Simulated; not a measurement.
# Current across vacuum gaps: Li(100) / 3.5 Å vacuum / Li(100) and others

The current across several gaps between the same faces, first Li(100) / 3.5 Å vacuum / Li(100).

Calculated with an electronic-structure code; plane-wave DFT, LDA, PAW files; density and current solved under bias between two reservoirs (Landauer), atoms on ideal sites.

## Step 1: The starting structure

The cell holds 28 atoms: 28 Li. Its edges and angles: a = 3.510 Å, b = 3.510 Å, c = 63.130 Å, α = 90.0°, β = 90.0°, γ = 90.0°. It derives from Li. Regions: left lead, 14 atoms (14 Li); right lead, 14 atoms (14 Li). Vacuum lies along c.

## Step 2: The sweep at 3.5 Å

The density is solved on a 6×6 mesh with one point along the slab's normal, since vacuum closes the cell; the transmission takes a finer 12×12 mesh, because tunnelling weighs small parts of the zone. The current is taken at 300 K, and the energy step of 0.036 eV resolves that Fermi function; the density is filled with the wider smearing of 0.1 eV, which the coarser mesh needs. The outer part of each lead acts as a reservoir.

Input file input.yaml:

```yaml
crystal:
  lattice:
    - [3.51, 0.0, 0.0]
    - [0.0, 3.51, 0.0]
    - [0.0, 0.0, 63.13]
  atoms:
    - { symbol: Li, position: [0.0, 0.0, 0.1108823064] }
    - { symbol: Li, position: [0.5, 0.5, 0.1386820846] }
    - { symbol: Li, position: [0.0, 0.0, 0.1664818628] }
    - { symbol: Li, position: [0.5, 0.5, 0.1942816411] }
    - { symbol: Li, position: [0.0, 0.0, 0.2220814193] }
    - { symbol: Li, position: [0.5, 0.5, 0.2498811975] }
    - { symbol: Li, position: [0.0, 0.0, 0.2776809758] }
    - { symbol: Li, position: [0.5, 0.5, 0.305480754] }
    - { symbol: Li, position: [0.0, 0.0, 0.3332805322] }
    - { symbol: Li, position: [0.5, 0.5, 0.3610803105] }
    - { symbol: Li, position: [0.0, 0.0, 0.3888800887] }
    - { symbol: Li, position: [0.5, 0.5, 0.4166798669] }
    - { symbol: Li, position: [0.0, 0.0, 0.4444796452] }
    - { symbol: Li, position: [0.5, 0.5, 0.4722794234] }
    - { symbol: Li, position: [0.5, 0.5, 0.5277205766] }
    - { symbol: Li, position: [0.0, 0.0, 0.5555203548] }
    - { symbol: Li, position: [0.5, 0.5, 0.5833201331] }
    - { symbol: Li, position: [0.0, 0.0, 0.6111199113] }
    - { symbol: Li, position: [0.5, 0.5, 0.6389196895] }
    - { symbol: Li, position: [0.0, 0.0, 0.6667194678] }
    - { symbol: Li, position: [0.5, 0.5, 0.694519246] }
    - { symbol: Li, position: [0.0, 0.0, 0.7223190242] }
    - { symbol: Li, position: [0.5, 0.5, 0.7501188025] }
    - { symbol: Li, position: [0.0, 0.0, 0.7779185807] }
    - { symbol: Li, position: [0.5, 0.5, 0.8057183589] }
    - { symbol: Li, position: [0.0, 0.0, 0.8335181372] }
    - { symbol: Li, position: [0.5, 0.5, 0.8613179154] }
    - { symbol: Li, position: [0.0, 0.0, 0.8891176936] }
kpoints:
  mp_grid: { grid: [6, 6, 1] }
hamiltonian:
  xc: lda
scf:
  occupations: { method: fermi_dirac, width: 0.1 }
  max_iter: 80
output:
  current_voltage:
    leads: [[6, 8], [20, 22]]
    bias: [0.25, 0.5, 1.0]
    kmesh: [12, 12]
    de: 0.036
    electrode_ends: [13, 14]
  write_potential: true
  write_density: true
  volumetric_format: npy
  elf: true
```

The run is started by

```console
$ dft run input.yaml --threads 8 --pin off --max-ram 14336MiB --backend cpu --events-out ev --progress --plain --runs-dir out
```

The log of the run:

```text
Engine: dft, aarch64-unknown-linux-gnu
Pseudopotentials: kind: paw
Pseudopotential: Li, paw, valence charge 3, recommended cutoff 420 eV (normal), Li.paw
Functional definition: SPW92
  exchange = slater_x
  correlation = pw_c
Crystal: 28 atoms, lattice volume = 777.768 Å³
Basis set: ecut = 420 eV, 15175 PW (Γ)
Bands: 70, of which v1, the nominal top of the filled ones, is band 42 counted from 1 (41 counted from 0)
Symmetry: 16 space group operations
Space group: P4/mmm (ITA 123), of the structure as read, at distance tolerance 9.2e-5 Å
k-points: 10 of 36
Non-local potential: Li, projectors of the file, l = 0: 3, l = 1: 2, l = 2: 1
PAW form: soft (Blöchl's): semilocal exchange-correlation on the pseudo side does not see the compensation charge
PAW one-centre angular grid: Li, 110 points (default); XC on 64 Gauss nodes
Initial density: superposition of atomic densities (neutral atoms: chi_scale 0, normalization atom), corrected by the library's trained network
Initial wavefunctions: pseudopotential atomic-orbital guess
Functional: x = slater, c = lda
SCF iter   1: F=—  HF=-5644.708224 eV  |F-HF|=—  |Δ(HF+E_count)|=         —  Δρ=3.83e-3  dr2=9.80e-1  ethr=1.77e-3  ⟨swp⟩=13.9  Hψ=4936  notcnv=0  defer=47
preconditioner: auto → LDOS  [metal: Δε(μ)=0.010 eV  Ē_g=3.624 eV  σ=0.100 eV  W_gap=0.03  n_scr=80 (ndim 8)  ℏωp=7.0 eV  f_vac=0.164  D(μ)=14.18/eV (n_scr^D=64)  β→1.0]
SCF iter   2: F=—  HF=-5644.587162 eV  |F-HF|=—  |Δ(HF+E_count)|=   1.21e-1  Δρ=8.75e-4  dr2=3.01e-3  ethr=1.17e-3  ⟨swp⟩=3.3  Hψ=1136  notcnv=0  defer=64
SCF iter   3: F=—  HF=-5644.580243 eV  |F-HF|=—  |Δ(HF+E_count)|=   6.92e-3  Δρ=8.50e-5  dr2=2.46e-4  ethr=3.58e-6  ⟨swp⟩=2.1  Hψ=1095  notcnv=0  defer=64
SCF iter   4: F=—  HF=-5644.580256 eV  |F-HF|=—  |Δ(HF+E_count)|=   1.26e-5  Δρ=2.37e-5  dr2=1.32e-5  ethr=2.92e-7  ⟨swp⟩=1.2  Hψ=640  notcnv=0  defer=64
SCF iter   5: F=—  HF=-5644.580317 eV  |F-HF|=—  |Δ(HF+E_count)|=   6.09e-5  Δρ=3.36e-6  dr2=1.87e-7  ethr=1.57e-8  ⟨swp⟩=2.0  Hψ=751  notcnv=0  defer=64
SCF iter   6: F=-5644.580317 eV  HF=-5644.580317 eV  |F-HF|=7.97e-9  |Δ(HF+E_count)|=   1.94e-8  Δρ=9.18e-7  dr2=2.10e-8  ethr=1.19e-10  ⟨swp⟩=30.8  Hψ=3871  notcnv=0
SCF 1 converged in 6 iterations: F = -5644.580317 eV  dr2 = 2.10e-8
  greatest PAW one-centre occupation: 1.000 electrons in one spin orbital (limit 2), on the Li atom at site 26 (counted from 0), in its partial waves of l = 0
bias +0 V, iteration  1: dr2 8.61e-4 eV, mean Fermi level -0.0908 eV
bias +0 V, iteration  2: dr2 1.41e-5 eV, mean Fermi level -0.0896 eV
bias +0 V, iteration  3: dr2 1.49e-6 eV, mean Fermi level -0.0893 eV
bias +0 V, iteration  4: dr2 1.51e-7 eV, mean Fermi level -0.0892 eV
bias +0 V, iteration  5: dr2 5.15e-9 eV, mean Fermi level -0.0892 eV
bias +0.25 V, iteration  1: dr2 2.28e1 eV, mean Fermi level -0.0886 eV
bias +0.25 V, iteration  2: dr2 9.87e-3 eV, mean Fermi level -0.0918 eV
bias +0.25 V, iteration  3: dr2 5.12e-4 eV, mean Fermi level -0.0900 eV
bias +0.25 V, iteration  4: dr2 2.07e-6 eV, mean Fermi level -0.0901 eV
bias +0.25 V, iteration  5: dr2 2.61e-7 eV, mean Fermi level -0.0901 eV
bias +0.25 V, iteration  6: dr2 1.25e-8 eV, mean Fermi level -0.0901 eV
bias +0.5 V, iteration  1: dr2 9.98e-3 eV, mean Fermi level -0.0917 eV
bias +0.5 V, iteration  2: dr2 1.78e-4 eV, mean Fermi level -0.0916 eV
bias +0.5 V, iteration  3: dr2 1.90e-5 eV, mean Fermi level -0.0916 eV
bias +0.5 V, iteration  4: dr2 7.14e-7 eV, mean Fermi level -0.0916 eV
bias +0.5 V, iteration  5: dr2 1.73e-8 eV, mean Fermi level -0.0916 eV
bias +1 V, iteration  1: dr2 1.12e-1 eV, mean Fermi level -0.0970 eV
bias +1 V, iteration  2: dr2 1.16e-2 eV, mean Fermi level -0.0981 eV
bias +1 V, iteration  3: dr2 1.98e-3 eV, mean Fermi level -0.0984 eV
bias +1 V, iteration  4: dr2 9.68e-6 eV, mean Fermi level -0.0986 eV
bias +1 V, iteration  5: dr2 2.68e-6 eV, mean Fermi level -0.0986 eV
bias +1 V, iteration  6: dr2 1.36e-6 eV, mean Fermi level -0.0986 eV
bias +1 V, iteration  7: dr2 8.40e-8 eV, mean Fermi level -0.0986 eV
transmission: 82 of 784 steps passed
transmission: 166 of 784 steps passed
[...]
transmission: 784 of 784 steps passed
SCF converged after 6 iterations
Free energy (F): -5644.580317 eV
Harris-Foulkes:  -5644.580317 eV  (|F-HF|=7.97e-9)
Internal energy: -5644.116908 eV  (E = F + TS)
E sigma→0 (E₀):  -5644.348612 eV
Entropy (-TS):   -0.463409 eV (-16.550 meV/atom)
Fermi energy:    -0.089777 eV
--- Per-component energies (eV) ---
  E_band       = -2606.698524
  E_kinetic    = 583.626841
  E_local      = -21814.720092  (includes V_loc(G=0)·N_el)
  E_nonlocal   = -927.552597
  E_hartree    = 10110.264384
  E_xc         = -270.020094
  E_vxc        = -351.843188  (∫ρ·V_xc dr)
  E_paw        = -516.665906  (= ΣΔE_a)
  E_vpaw       = -316.727489  (= ΣTr[D̂ρ^β])
  E_aug_tail   = 0.000316  (compensation charges beyond the density's cutoff)
  E_ewald      = 7190.950241
  E_smearing   = -0.463409  (= −TS)
  E_closure    = 0.000000  (closes the sum)
  Σ components = -5644.580317   (vs F -5644.580317, Δ=0.00e0)
--- Band table (eV; the first three rows and the last of 10) ---
  k-point 0: bands = [... 38 lower, -2.1372, -1.9969, -1.6507, -1.4479, -1.1085, -0.8344, -0.5088, -0.1669, ... 24 higher]
  k-point 1: bands = [... 38 lower, -1.8843, -1.7502, -1.4000, -1.2059, -0.8625, -0.5992, -0.2708, 0.0583, ... 24 higher]
  k-point 2: bands = [... 38 lower, -1.1445, -1.0317, -0.6880, -0.5285, -0.2048, 0.0020, 0.2763, 0.5023, ... 24 higher]
  k-point 9: bands = [... 38 lower, 0.6492, 0.6492, 0.9784, 0.9784, 1.0198, 1.0198, 1.4307, 1.4307, ... 24 higher]
--- Current–voltage curve ---
  leads      : [6, 8] from 7.00 to 29.81 and [20, 22] from 33.32 to 56.13 Å, reservoirs outside 21.52 and 41.61
  electrodes : end at 29.81 and 33.32 Å
  density    : 122 bands, filled at a thermal energy of 1.000e-1 eV; current at 300 K
  bias (V)   current (A)   every other point   every other energy   edges, levels   drop (V)   electrons moved   misfit (meV)   iterations
        +0      0.0000e0            0.0000e0             0.0000e0        0.0000e0     +0.000            0.00e0           17.7   5
     +0.25     1.2953e-5           1.3057e-5            1.2955e-5      2.1655e-10     +0.153           2.96e-3           18.2   6
      +0.5     2.5398e-5           2.5390e-5            2.5396e-5       7.5254e-9     +0.312           5.50e-3           21.9   5
        +1     4.5406e-5           4.5948e-5            4.5405e-5       1.4046e-8     +0.658           9.00e-3           66.1   7
  At 0 V the conductance is 5.2226e-5 S, 4.2391e14 S/m².
```

Elapsed: 3.3 min, on 8 threads of Arm Neoverse V2, shared host; peak memory 4.8 GiB; 21 min of CPU time.

Numbers from this step:

- free energy: -5644.5803 eV
- energy at zero smearing: -5644.3486 eV
- Fermi energy: -0.08978 eV
- conductance at 0 V: 4.24e14 S/m²
- conductance at 0 V per cell: 0.6741 G₀
- current at 0.25 V: 1.30e-5 A
- voltage drop at 0.25 V: 0.1529 V
- current at 0.5 V: 2.54e-5 A
- voltage drop at 0.5 V: 0.3124 V
- current at 1 V: 4.54e-5 A
- voltage drop at 1 V: 0.6584 V
- cell area: 12.32 Å²
- I/V at the lowest positive bias, per cell: 0.6687 G₀

Cell area 12.320 Å². Table of current through one cell, I by bias:

| bias (V) | current through one cell, I (μA) |
| --- | --- |
| 0.000 | 0 |
| 0.250 | 13.0 |
| 0.500 | 25.4 |
| 1.000 | 45.4 |

Curves for up to five of the biases; the window between the two Fermi levels is ±V/2. The transmission per spin, zone mean by energy, zero at the mean Fermi level; read off at these points:

```
energy (eV)    0 V  0.25 V  0.5 V    1 V
     -0.792      -       -      -  0.396
     -0.720      -       -      -  0.414
     -0.648      -       -      -  0.395
     -0.612      -       -      -  0.439
     -0.540      -       -  0.490  0.466
     -0.468      -       -  0.465  0.492
     -0.396      -   0.536  0.504  0.516
     -0.360      -   0.551  0.543  0.524
     -0.288  0.578   0.547  0.572  0.538
     -0.216  0.576   0.555  0.590  0.559
     -0.180  0.605   0.608  0.600  0.581
     -0.144  0.580   0.616  0.558  0.578
     -0.108  0.640   0.631  0.622  0.613
     -0.036  0.664   0.663  0.642  0.621
      0.000  0.671   0.683  0.668  0.629
      0.036  0.693   0.691  0.678  0.617
      0.108  0.724   0.718  0.715  0.657
      0.144  0.736   0.724  0.712  0.648
      0.216  0.753   0.741  0.702  0.651
      0.288  0.757   0.698  0.728  0.607
      0.360      -   0.712  0.718  0.624
      0.396      -   0.741  0.705  0.582
      0.468      -       -  0.663  0.620
      0.540      -       -  0.673  0.610
      0.612      -       -      -  0.620
      0.648      -       -      -  0.624
      0.720      -       -      -  0.603
      0.792      -       -      -  0.585
```

The open channels of the leads at 0 V, zone mean by energy, zero at the Fermi level:

| energy (eV) | channels left | channels right |
| --- | --- | --- |
| -0.288 | 1.03 | 1.03 |
| -0.252 | 1.03 | 1.03 |
| -0.216 | 1.03 | 1.03 |
| -0.180 | 1.12 | 1.12 |
| -0.144 | 1.17 | 1.17 |
| -0.108 | 1.17 | 1.17 |
| -0.072 | 1.17 | 1.17 |
| -0.036 | 1.17 | 1.17 |
| 0.000 | 1.17 | 1.17 |
| 0.036 | 1.23 | 1.23 |
| 0.072 | 1.17 | 1.17 |
| 0.108 | 1.23 | 1.23 |
| 0.144 | 1.28 | 1.28 |
| 0.180 | 1.28 | 1.28 |
| 0.216 | 1.28 | 1.28 |
| 0.252 | 1.34 | 1.34 |
| 0.288 | 1.34 | 1.34 |

Table of Hartree potential energy less that at 0 V, planar mean by z:

```
z (Å)  0.25 V (eV)  0.5 V (eV)  1 V (eV)
  2.5       0.0609       0.122     0.243
  5.0        0.114       0.229     0.458
  7.5        0.124       0.248     0.491
 10.0        0.119       0.238     0.476
 12.5        0.112       0.224     0.450
 15.0       0.0902       0.183     0.379
 17.5       0.0893       0.179     0.359
 20.0       0.0749       0.154     0.323
 22.5       0.0708       0.146     0.302
 25.0       0.0887       0.176     0.346
 27.5       0.0783       0.158     0.321
 30.0       0.0623       0.124     0.252
 32.5      -0.0368     -0.0618   -0.0679
 35.0      -0.0858      -0.173    -0.340
 37.5      -0.0766      -0.146    -0.261
 40.0      -0.0752      -0.156    -0.358
 42.5      -0.0815      -0.167    -0.344
 45.0      -0.0810      -0.165    -0.348
 47.5      -0.0918      -0.191    -0.407
 50.0       -0.109      -0.219    -0.447
 52.5       -0.119      -0.239    -0.488
 55.0       -0.124      -0.249    -0.501
 57.5       -0.121      -0.245    -0.494
 60.0      -0.0730      -0.149    -0.302
 62.5      -0.0139     -0.0297   -0.0613
```

Valence density in the ca plane at fractional y = 0.000, with atoms of Li within 0.2 Å of it. It is the smooth field of the valence electrons, not physical close to the nuclei.

Ten steps, logarithmic in the rise over the least value, from '0' (0.0 e/Å³) to '9' (7.5 e/Å³), each cell a mean:
```
38841111115873111112786111111488400000000000
12211111111221111111221111111122100000000000
11111111111111111111111111111110000000000000
11111111111111111111111111111110000000000000
11111111111111111111111111111110000000000000
11111111111111111111111111111110000000000000
11111111111111111111111111111111000000000000
25521111113651111111463111111255200000000000
59961111116984111113897211111599500000000000
```
Columns run along c (16.0 Å, from fractional 0.71 to 0.97 of the cell), rows up along a (3.5 Å). Atoms in or near the plane, at fractional coordinates: Li at (0.72, 0.00), Li at (0.78, 0.00), Li at (0.83, 0.00), Li at (0.89, 0.00).

ELF in the ca plane at fractional y = 0.000, with atoms of Li within 0.2 Å of it. It is the smooth field of the valence electrons, not physical close to the nuclei.

Values in units of 1e-1, 5 rows by 16 columns, each cell a mean:
```
4.1 2.1 5.9 2.1 4.1 3.9 4.1 3.9 2.1 6.1 2.4 4.7 0.8 1.1 0.3 0.0
3.2 4.6 6.4 4.7 3.2 6.0 6.0 3.3 4.4 6.3 5.7 3.3 3.9 1.8 0.3 0.0
6.1 6.3 6.5 6.4 6.2 6.4 6.4 6.3 6.2 6.3 7.3 7.3 5.5 2.1 0.4 0.0
1.8 3.4 6.3 3.5 1.8 5.5 5.6 1.8 3.2 6.3 4.4 1.6 2.8 1.6 0.3 0.0
6.0 2.6 5.8 2.5 6.1 3.5 3.7 5.8 2.7 5.9 2.6 7.0 0.6 1.0 0.2 0.0
```
Columns run along c (16.0 Å, from fractional 0.71 to 0.97 of the cell), rows up along a (3.5 Å). Atoms in or near the plane, at fractional coordinates: Li at (0.72, 0.00), Li at (0.78, 0.00), Li at (0.83, 0.00), Li at (0.89, 0.00).

Electrostatic potential energy in the ca plane at fractional y = 0.000, with atoms of Li within 0.2 Å of it. With pseudopotentials it is smooth inside the atoms' cores, unlike the true potential.

Ten even steps from '0' (-28 eV) to '9' (3 eV), each cell a mean:
```
40048999973015899986102799998400378999999999
86678999987568999998657899999755789999999999
98899999999899999999989999999988899999999999
99999999999999999999999999999999999999999999
99999999999999999999999999999999999999999999
99999999999999999999999999999999999999999999
88889999998888999999888999999887889999999999
62268999985237999997424899998622589999999999
30027999971005899985001699998300278999999999
```
Columns run along c (16.0 Å, from fractional 0.71 to 0.97 of the cell; values clipped at the 3rd and 97th percentile), rows up along a (3.5 Å). Atoms in or near the plane, at fractional coordinates: Li at (0.72, 0.00), Li at (0.78, 0.00), Li at (0.83, 0.00), Li at (0.89, 0.00).

I/V at 0.25 V is 0.6687 G0 per cell.

By hand: at 1 V the transmission averages 0.591 per spin between −V/2 and V/2, so I ≈ G0 T V = 7.748×10⁻⁵ S × 0.591 × 1 V = 4.6e-5 A, against 4.5e-5 A from the program's sum.

## Step 3: Gap of 4.5 Å, plane to plane

The gap changes to 4.5 Å.

The cell differs from the one that the last finished run ended in (c 63.130 → 64.130 Å).

Input file input.yaml:

```yaml
crystal:
  lattice:
    - [3.51, 0.0, 0.0]
    - [0.0, 3.51, 0.0]
    - [0.0, 0.0, 64.13]
  atoms:
    - { symbol: Li, position: [0.0, 0.0, 0.1091532824] }
    - { symbol: Li, position: [0.5, 0.5, 0.1365195696] }
    - { symbol: Li, position: [0.0, 0.0, 0.1638858569] }
    - { symbol: Li, position: [0.5, 0.5, 0.1912521441] }
    - { symbol: Li, position: [0.0, 0.0, 0.2186184313] }
    - { symbol: Li, position: [0.5, 0.5, 0.2459847185] }
    - { symbol: Li, position: [0.0, 0.0, 0.2733510058] }
    - { symbol: Li, position: [0.5, 0.5, 0.300717293] }
    - { symbol: Li, position: [0.0, 0.0, 0.3280835802] }
    - { symbol: Li, position: [0.5, 0.5, 0.3554498675] }
    - { symbol: Li, position: [0.0, 0.0, 0.3828161547] }
    - { symbol: Li, position: [0.5, 0.5, 0.4101824419] }
    - { symbol: Li, position: [0.0, 0.0, 0.4375487291] }
    - { symbol: Li, position: [0.5, 0.5, 0.4649150164] }
    - { symbol: Li, position: [0.5, 0.5, 0.5350849836] }
    - { symbol: Li, position: [0.0, 0.0, 0.5624512709] }
    - { symbol: Li, position: [0.5, 0.5, 0.5898175581] }
    - { symbol: Li, position: [0.0, 0.0, 0.6171838453] }
    - { symbol: Li, position: [0.5, 0.5, 0.6445501325] }
    - { symbol: Li, position: [0.0, 0.0, 0.6719164198] }
    - { symbol: Li, position: [0.5, 0.5, 0.699282707] }
    - { symbol: Li, position: [0.0, 0.0, 0.7266489942] }
    - { symbol: Li, position: [0.5, 0.5, 0.7540152815] }
    - { symbol: Li, position: [0.0, 0.0, 0.7813815687] }
    - { symbol: Li, position: [0.5, 0.5, 0.8087478559] }
    - { symbol: Li, position: [0.0, 0.0, 0.8361141431] }
    - { symbol: Li, position: [0.5, 0.5, 0.8634804304] }
    - { symbol: Li, position: [0.0, 0.0, 0.8908467176] }
kpoints:
  mp_grid: { grid: [6, 6, 1] }
hamiltonian:
  xc: lda
scf:
  occupations: { method: fermi_dirac, width: 0.1 }
  max_iter: 80
output:
  current_voltage:
    leads: [[6, 8], [20, 22]]
    bias: [0.25, 0.5, 1.0]
    kmesh: [12, 12]
    de: 0.036
    electrode_ends: [13, 14]
  write_potential: true
  write_density: true
  volumetric_format: npy
```

The log of the run:

```text
[...]
Crystal: 28 atoms, lattice volume = 790.088 Å³
Basis set: ecut = 420 eV, 15419 PW (Γ)
Bands: 70, of which v1, the nominal top of the filled ones, is band 42 counted from 1 (41 counted from 0)
Symmetry: 16 space group operations
[...]
k-points: 10 of 36
[...]
--- Current–voltage curve ---
[...]
electrodes : end at 29.82 and 34.31 Å
  density    : 124 bands, filled at a thermal energy of 1.000e-1 eV; current at 300 K
[...]
+0.5     1.4153e-5           1.3950e-5            1.4150e-5      7.6016e-10     +0.404           8.80e-3           20.3   5
        +1     2.6553e-5           2.6884e-5            2.6566e-5      1.9183e-10     +0.812           1.76e-2           30.6   6
  At 0 V the conductance is 2.8596e-5 S, 2.3211e14 S/m².
[key lines of the parts left out:]
SCF converged after 6 iterations
Free energy (F): -5644.438859 eV
Fermi energy:    -0.128468 eV
```

Elapsed: 3.3 min, on 8 threads; peak memory 4.6 GiB; 21 min of CPU time.

This step gave:

- free energy: -5644.4389 eV
- energy at zero smearing: -5644.2057 eV
- Fermi energy: -0.1285 eV
- conductance at 0 V: 2.32e14 S/m²
- conductance at 0 V per cell: 0.3691 G₀
- current at 0.25 V: 7.15e-6 A
- voltage drop at 0.25 V: 0.2019 V
- current at 0.5 V: 1.42e-5 A
- voltage drop at 0.5 V: 0.4036 V
- current at 1 V: 2.66e-5 A
- voltage drop at 1 V: 0.8118 V
- I/V at the lowest positive bias, per cell: 0.3691 G₀

Cell area 12.320 Å². The current through one cell, I by bias:

```
bias (V)  current through one cell, I (μA)
   0.000                                 0
   0.250                              7.15
   0.500                              14.2
   1.000                              26.6
```

I/V at 0.25 V is 0.3691 G0 per cell, against 0.6687 at 3.5 Å.

(Continued in part 2 of 2.)

[Logs are printed without paths, hosts, clocks, repeated set-up lines and the standing remarks that a program may print on its own settings, such as how far it seeks lower states.]

[Hosts, paths, dates, database ids (printed as entryN), source tags and the programs' standing remarks are cut or masked in the printed files.]
